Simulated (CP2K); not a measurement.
# NEXAFS of bicarbonate monohydrate from linear-response TDDFT

Where do the core excitations of bicarbonate monohydrate lie (C K and O K edges), and which settings decide that?

Method: linear-response TDDFT with core-valence separation, all-electron GAPW, in CP2K 2026.2.

### Step 1. Set-up

Bond lengths: O1–C2 1.322 Å, C2–O3 1.257 Å, C2–O4 1.255 Å, O1–H6 0.978 Å, O5–H7 0.990 Å, O5–H8 0.986 Å. Angles: O1–C2–O3 112.2°, O1–C2–O4 119.0°, O3–C2–O4 128.8°, C2–O1–H6 92.8°, H7–O5–H8 94.8°.

### Step 2. Geometry

The start structure is a rough guess, built from the bonding pattern.

Contents of run.inp:

```
&GLOBAL
  PROJECT mol
  RUN_TYPE GEO_OPT
  PRINT_LEVEL LOW
  PREFERRED_DIAG_LIBRARY SCALAPACK
&END GLOBAL
&MOTION
  &GEO_OPT
    OPTIMIZER BFGS
    MAX_ITER 160
    MAX_FORCE 1.0E-3
    RMS_FORCE 6.0E-4
    MAX_DR 2.0E-2
    RMS_DR 1.0E-2
  &END GEO_OPT
&END MOTION
&FORCE_EVAL
  &DFT
    BASIS_SET_FILE_NAME BASIS_MOLOPT_UZH
    POTENTIAL_FILE_NAME POTENTIAL_UZH
    CHARGE -1
    &MGRID
      CUTOFF 320
      REL_CUTOFF 40
    &END MGRID
    &POISSON
      PERIODIC NONE
      PSOLVER WAVELET
    &END POISSON
    &SCF
      EPS_SCF 1.0E-6
      MAX_SCF 60
    &END SCF
    &XC
      &XC_FUNCTIONAL PBE
      &END XC_FUNCTIONAL
    &END XC
  &END DFT
  &SUBSYS
    &CELL
      ABC 11 11 11
      PERIODIC NONE
    &END CELL
    &TOPOLOGY
      &CENTER_COORDINATES
      &END CENTER_COORDINATES
    &END TOPOLOGY
    &COORD
      O     1.236900   -1.677900   -0.346700
      C     0.388000   -0.688800   -0.126900
      O     0.961800    0.428300   -0.076000
      O    -0.832000   -0.951600    0.000900
      O    -1.530900    1.663200    0.382900
      H     2.006400   -1.075000   -0.378400
      H    -1.675600    0.688000    0.292600
      H    -0.554700    1.613700    0.251600
    &END COORD
    &KIND O
      BASIS_SET TZV2P-MOLOPT-PBE-GTH-q6
      POTENTIAL GTH-PBE-q6
    &END KIND
    &KIND C
      BASIS_SET TZV2P-MOLOPT-PBE-GTH-q4
      POTENTIAL GTH-PBE-q4
    &END KIND
    &KIND H
      BASIS_SET TZV2P-MOLOPT-PBE-GTH-q1
      POTENTIAL GTH-PBE-q1
    &END KIND
  &END SUBSYS
&END FORCE_EVAL
```

Launch:

```sh
$ OMP_NUM_THREADS=2 cp2k.psmp -i run.inp -o run.out
```

Numbers of over 12 decimals in the logs are rounded to 6 here.

What it wrote:

```text
 [... set-up and first SCF ...]
    16 DIIS/Diag.  0.41E-06    0.6     0.00000028       -71.6673247560 -1.95E-11
  *** SCF run converged in    16 steps ***
  Electronic density on regular grids:        -31.9999999536        0.0000000464
  Core density on regular grids:               30.9999999990       -0.0000000010
  Total charge density on r-space grids:       -0.9999999546
  Total charge density g-space grids:          -0.9999999546
  Overlap energy of the core charge distribution:               3.29196e-07
[...]
Total charge density on r-space grids:       -0.9999996762
  Total charge density g-space grids:          -0.9999996762
  Overlap energy of the core charge distribution:               2.87662e-07
  Self energy of the core charge distribution:               -183.717296
  Core Hamiltonian energy:                                     53.257964
  Hartree energy:                                              75.840651
  Exchange-correlation energy:                                -17.061668
  Total energy:                                               -71.680349
 ENERGY| Total FORCE_EVAL ( QS ) energy [hartree]            -71.680349
```

Wall time 5.1 min (2 threads of Arm Neoverse V2, shared host); peak memory 0.81 GiB.

The optimisation converged. Bond lengths (Å): O1–C2 1.439, C2–O3 1.266, C2–O4 1.253, O–H 0.975 to 0.990.

### Step 3. C K edge, PBEh(45%), aug-cc-pVDZ

These atoms are excited: C2 (bonded to 3 O).

Contents of run.inp:

```
&GLOBAL
  PROJECT mol
  RUN_TYPE ENERGY
  PRINT_LEVEL LOW
  PREFERRED_DIAG_LIBRARY SCALAPACK
&END GLOBAL
&FORCE_EVAL
  &DFT
    BASIS_SET_FILE_NAME EMSL_BASIS_SETS
    POTENTIAL_FILE_NAME POTENTIAL
    AUTO_BASIS RI_XAS MEDIUM
    CHARGE -1
    &MGRID
      CUTOFF 300
      REL_CUTOFF 50
      NGRIDS 5
    &END MGRID
    &QS
      METHOD GAPW
    &END QS
    &POISSON
      PERIODIC NONE
      PSOLVER WAVELET
    &END POISSON
    &SCF
      SCF_GUESS ATOMIC
      EPS_SCF 1.0E-07
      MAX_SCF 60
    &END SCF
    &XC
      &XC_FUNCTIONAL
        &HYB_GGA_XC_PBEH
          _BETA 0.45
        &END HYB_GGA_XC_PBEH
      &END XC_FUNCTIONAL
      &HF
        FRACTION 0.45
        &MEMORY
          MAX_MEMORY 4800
        &END MEMORY
      &END HF
    &END XC
    &XAS_TDP
      &DONOR_STATES
        DEFINE_EXCITED BY_INDEX
        ATOM_LIST 2
        STATE_TYPES 1s
        N_SEARCH 5
        LOCALIZE
      &END DONOR_STATES
      TAMM_DANCOFF T
      N_EXCITED 24
      GRID C 150 200
      &KERNEL
        RI_REGION 3
        &XC_FUNCTIONAL
          &HYB_GGA_XC_PBEH
            _BETA 0.45
          &END HYB_GGA_XC_PBEH
        &END XC_FUNCTIONAL
        &EXACT_EXCHANGE
          FRACTION 0.45
        &END EXACT_EXCHANGE
      &END KERNEL
    &END XAS_TDP
    &LOCALIZE
    &END LOCALIZE
  &END DFT
  &SUBSYS
    &CELL
      ABC 12 12 12
      PERIODIC NONE
    &END CELL
    &TOPOLOGY
      &CENTER_COORDINATES
      &END CENTER_COORDINATES
    &END TOPOLOGY
    &COORD
      O     1.308284   -1.719449   -0.352249
      C     0.390440   -0.636752   -0.115630
      O     0.941497    0.502398   -0.075665
      O    -0.807367   -0.981674    0.012865
      O    -1.628584    1.678132    0.380586
      H     2.155955   -1.239545   -0.396605
      H    -1.707919    0.694971    0.294447
      H    -0.652305    1.701918    0.252253
    &END COORD
    &KIND O
      BASIS_SET aug-cc-pVDZ
      POTENTIAL ALL
    &END KIND
    &KIND C
      BASIS_SET aug-cc-pVDZ
      POTENTIAL ALL
    &END KIND
    &KIND H
      BASIS_SET aug-cc-pVDZ
      POTENTIAL ALL
    &END KIND
  &END SUBSYS
&END FORCE_EVAL
```

What it wrote:

```text
[banner, memory and clock lines left out]
 [... set-up lines ...]
 [... banner ...]
 TOTAL NUMBERS AND MAXIMUM NUMBERS
  Total number of            - Atomic kinds:                                   3
                             - Atoms:                                          8
                             - Shell sets:                                    55
                             - Shells:                                        60
                             - Primitive Cartesian functions:                106
                             - Cartesian basis functions:                    152
                             - Spherical basis functions:                    142
  Maximum angular momentum of the orbital basis functions:                     2
 SCF PARAMETERS         Density guess:                                    ATOMIC
                        max_scf:                                              60
                        max_scf_history:                                       0
                        max_diis:                                              4
                        eps_scf:                                        1.00E-07
                        eps_scf_history:                                0.00E+00
                        eps_diis:                                       1.00E-01
                        eps_eigval:                                     1.00E-05
                        level_shift [a.u.]:                             0.000000
                        Mixing method:                           DIRECT_P_MIXING
                        No outer SCF
 Extrapolation method: initial_guess
 Number of electrons:                                                         42
 Number of occupied orbitals:                                                 21
 Number of molecular orbitals:                                                21
 Number of orbital functions:                                                142
 Number of independent orbital functions:                                    142
 SCF WAVEFUNCTION OPTIMIZATION
  Step     Update method      Time    Convergence         Total energy    Change
     1 P_Mix/Diag. 0.40E+00    5.8     0.48164098      -345.8987386318 -3.46E+02
     2 P_Mix/Diag. 0.40E+00    1.7     0.25421487      -343.6538567966  2.24E+00
     3 P_Mix/Diag. 0.40E+00    1.7     0.15985574      -342.3861714918  1.27E+00
     4 P_Mix/Diag. 0.40E+00    1.6     0.10031869      -341.6570541691  7.29E-01
     5 P_Mix/Diag. 0.40E+00    1.6     0.06279937      -341.2314129832  4.26E-01
     6 DIIS/Diag.  0.38E-02    1.7     0.04192840      -340.9804519669  2.51E-01
     7 DIIS/Diag.  0.70E-03    1.6     0.00057828      -340.6106882183  3.70E-01
     8 DIIS/Diag.  0.58E-03    1.6     0.00072629      -340.6106896682 -1.45E-06
     9 DIIS/Diag.  0.56E-03    1.7     0.00040646      -340.6106898555 -1.87E-07
    10 DIIS/Diag.  0.79E-04    1.6     0.00004899      -340.6106904486 -5.93E-07
    11 DIIS/Diag.  0.23E-04    1.7     0.00000926      -340.6106904597 -1.11E-08
    12 DIIS/Diag.  0.16E-04    1.6     0.00000744      -340.6106904601 -4.41E-10
    13 DIIS/Diag.  0.70E-05    1.6     0.00000201      -340.6106904603 -1.09E-10
    14 DIIS/Diag.  0.15E-05    1.6     0.00000077      -340.6106904603 -1.92E-11
    15 DIIS/Diag.  0.12E-05    1.6     0.00000047      -340.6106904603 -2.22E-12
    16 DIIS/Diag.  0.69E-06    1.6     0.00000020      -340.6106904603 -5.68E-14
    17 DIIS/Diag.  0.15E-06    1.6     0.00000005      -340.6106904603 -7.96E-13
  *** SCF run converged in    17 steps ***
  Electronic density on regular grids:        -32.7353310568        9.2646689432
  Core density on regular grids:               41.0000000000       -0.0000000000
  Hard and soft densities (Lebedev):         -157.0221227242     -147.7574529361
  Total Rho_soft + Rho1_hard - Rho1_soft      -42.0000008449
  Total charge density (r-space):              -1.0000008449
  Total Rho_soft + Rho0_soft (g-space):        -1.0000009324
  Overlap energy of the core charge distribution:               1.15087e-06
  Self energy of the core charge distribution:               -324.984649
  Core Hamiltonian energy:                                    -31.721677
  Hartree energy:                                              97.864658
  Exchange-correlation energy:                                -10.335731
  Hartree-Fock Exchange energy:                               -17.694853
  GAPW| Exc from hard and soft atomic rho1:                   -12.716601
  GAPW| local Eh = 1 center integrals:                        -41.021839
  Total energy:                                              -340.610690
  !===========================================================================!
  !                              XAS TDP                                      !
  !    Starting TDDFPT driven X-rays absorption spectroscopy calculations     !
  !===========================================================================!
  # Create and initialize the XAS_TDP environment
 LOCALIZE| The spread relative to a set of orbitals is computed
 LOCALIZE| Orbitals to be localized: Those with index between          1 and        5
 LOCALIZE| Spread defined by the Berry phase operator
 LOCALIZE| Optimal unitary transformation generated by Jacobi algorithm
  XAS_TDP| Reference calculation: Restricted Closed-Shell Kohn-Sham
  XAS_TDP| Tamm-Dancoff Approximation (TDA): On
  XAS_TDP| Transition Dipole Representation: VELOCITY
  XAS_TDP| EPS_PGF_XAS: 1.0E-05 (= EPS_PGF_ORB)
  XAS_TDP| EPS_FILTER: 1.0E-10
  XAS_TDP| Radial Grid(s) Info: Kind,  na,  nr
                                   C, 150, 200
  XAS_TDP| RI Region's Radius:  3.00 Ang
  XAS_TDP| XC Kernel Functional(s) used for the kernel:
 [... set-up lines ...]
  XAS_TDP| Exact Exchange Kernel: Yes
  EXACT_EXCHANGE| Scale: 0.450
  EXACT_EXCHANGE| Potential : Coulomb
  EXACT_EXCHANGE| EPS_SCREENING: 1.0E-08
  XAS_TDP| Overlap matrix occupation:  1.00
  # Localizing core orbitals for better identification
    Spread Functional     sum_in -w_i ln(|z_in|^2)    sum_in w_i(1-|z_in|^2)
                          sum_in w_i(1-|z_in|^2)/n
    Initial Spread (Berry) :                 0.3124433702        0.3121731886
                                             0.0624346377
    Localization by iterative Jacobi rotation
    Localization  for spin   1 converged in      2 iterations
    Spread Functional     sum_in -w_i ln(|z_in|^2)    sum_in w_i(1-|z_in|^2)
                          sum_in w_i(1-|z_in|^2)/n
    Total Spread (Berry) :                   0.3122336013        0.3119637071
                                             0.0623927414
  # Diagonalize localized MOs wrt the KS matrix in the subspace of each excited
    atom for better donor state identification.
  # Assign the relevant subset of the    5  lowest energy MOs to excited atoms
                    Associated    Associated        Distance to   MO spread (Ang^2)
  Spin  MO index    atom index     atom kind    MO center (Ang)   -w_i ln(|z_ij|^2)
     1         5             2             C          1.586E-05           2.753E-02
  # Integrating the xc kernel on the atomic grids ...
      Excited atom, natoms in RI_REGION:
                 2                    7
  # Computing the RI 3-center Coulomb integrals ...
  # Computing the RI 3-center Exchange integrals for batch    1(/   1) of 1 atoms of kind: C
  # Start of calculations for donor state of type 1s for atom   2 of kind C
    The following localized MO(s) have been associated with the donor state(s)
    based on the overlap with the components of a minimal STO basis:
                                             Spin   MO index     overlap(sum)
                                                1          5          1.00435
    The next best overlap for spin 1 is 0.00000 for MO with index    1
    Mulliken population analysis retricted to the associated MO(s) yields:
                                                  Spin  MO index     charge
                                                     1         5      1.005
    Calculations done:
    First singlet XAS excitation energy (eV):                285.121271
  !===========================================================================!
  !     End of TDDFPT driven X-rays absorption spectroscopy calculations      !
  !===========================================================================!
 ENERGY| Total FORCE_EVAL ( QS ) energy [hartree]           -340.610690
```

The job ended after 37 s (2 threads; peak memory 1.3 GiB).

142 basis functions. The leading line of an atom is its first one with 35 % of the strongest within 2.5 eV of its lowest line over the strength cut. The first lines with a strength over 0.0015, states within 0.01 eV together:

```
              atom  energy (eV)  states  strength, one atom
C2 (bonded to 3 O)       285.12       1              0.0850
                         288.86       1              0.0022
                         289.63       1              0.0307
                         290.17       1              0.0127
                         290.91       1              0.0019
                         292.24       1              0.0046
                         292.75       2              0.0033
```

On this uncorrected scale the thresholds (GW2X ionisation energy less its shift, from the run below) lie at C2 285.1 eV; lines above them are discretised continuum.

Broadened with Gaussians of full width 0.5 eV, alike atoms added (oscillator strength per eV; rows of zeros left out):

```csv
E (eV),sum
284.50,0.002
284.75,0.035
285.00,0.135
285.25,0.132
285.50,0.033
285.75,0.002
286.50,0.001
286.75,0.002
287.00,0.001
288.00,0.001
288.25,0.001
288.50,0.002
288.75,0.004
289.00,0.004
289.25,0.013
289.50,0.048
289.75,0.052
290.00,0.030
290.25,0.023
290.50,0.007
290.75,0.003
291.00,0.003
291.25,0.002
291.50,0.003
291.75,0.002
292.00,0.005
292.25,0.009
292.50,0.008
292.75,0.008
293.00,0.009
293.25,0.026
293.50,0.054
293.75,0.043
294.00,0.026
294.25,0.010
294.50,0.001
295.25,0.001
```

### Step 4. GW2X correction, C K edge

Changed: GW2X switched on. The orbitals of the earlier run with this functional and basis are copied in, so most of the SCF is skipped.

Changes to run.inp since step 3:

```diff
@@ -25,3 +25,3 @@
     &SCF
-      SCF_GUESS ATOMIC
+      SCF_GUESS RESTART
       EPS_SCF 1.0E-07
@@ -64,2 +64,4 @@
       &END KERNEL
+      &GW2X
+      &END GW2X
     &END XAS_TDP
```

What it wrote:

```text
 [... SCF ...]
 Total energy:                                              -340.610690
 [...]
  # Start of calculations for donor state of type 1s for atom   2 of kind C
    The following localized MO(s) have been associated with the donor state(s)
    based on the overlap with the components of a minimal STO basis:
                                             Spin   MO index     overlap(sum)
                                                1          5          1.00435
    The next best overlap for spin 1 is 0.00000 for MO with index    1
    Mulliken population analysis retricted to the associated MO(s) yields:
                                                  Spin  MO index     charge
                                                     1         5      1.005
    - GW2X correction for donor MO with spin  1 and MO index    5:
                             iteration                convergence (eV)
                                     1                       11.149779
                                     2                        1.089465
                                     3                        0.005268
      Final GW2X shift for this donor MO (eV):   6.835820
    Calculations done:
    First singlet XAS excitation energy (eV):                291.957092
    Ionization potentials for XPS (GW2X):                    291.961036
  !===========================================================================!
  !     End of TDDFPT driven X-rays absorption spectroscopy calculations      !
  !===========================================================================!
 ENERGY| Total FORCE_EVAL ( QS ) energy [hartree]           -339.185401
```

The job ended after 12 s (2 threads; peak memory 1.3 GiB).

The closing ENERGY line (-339.185 Ha) differs from the SCF total energy (-340.611 Ha); it is printed after the GW2X step and isn't used here.

Against PBEh(45%) in aug-cc-pVDZ, the leading line moves by +6.84 eV, to 291.96 eV.

```csv
atom,GW2X shift (eV),core ionisation energy (eV),leading line (eV),term value (eV)
C2,6.84,291.96,291.96,0.00
```

(Continued in part 2 of 3.)

[Banner, clock and machine lines of the logs are left out without a mark of their own.]

[Logs are printed without paths, hosts, clocks, repeated set-up lines and the standing remarks that a program may print on its own settings, such as how far it seeks lower states.]

[Hosts, paths, dates, database ids (printed as entryN), source tags and the programs' standing remarks are cut or masked in the printed files.]
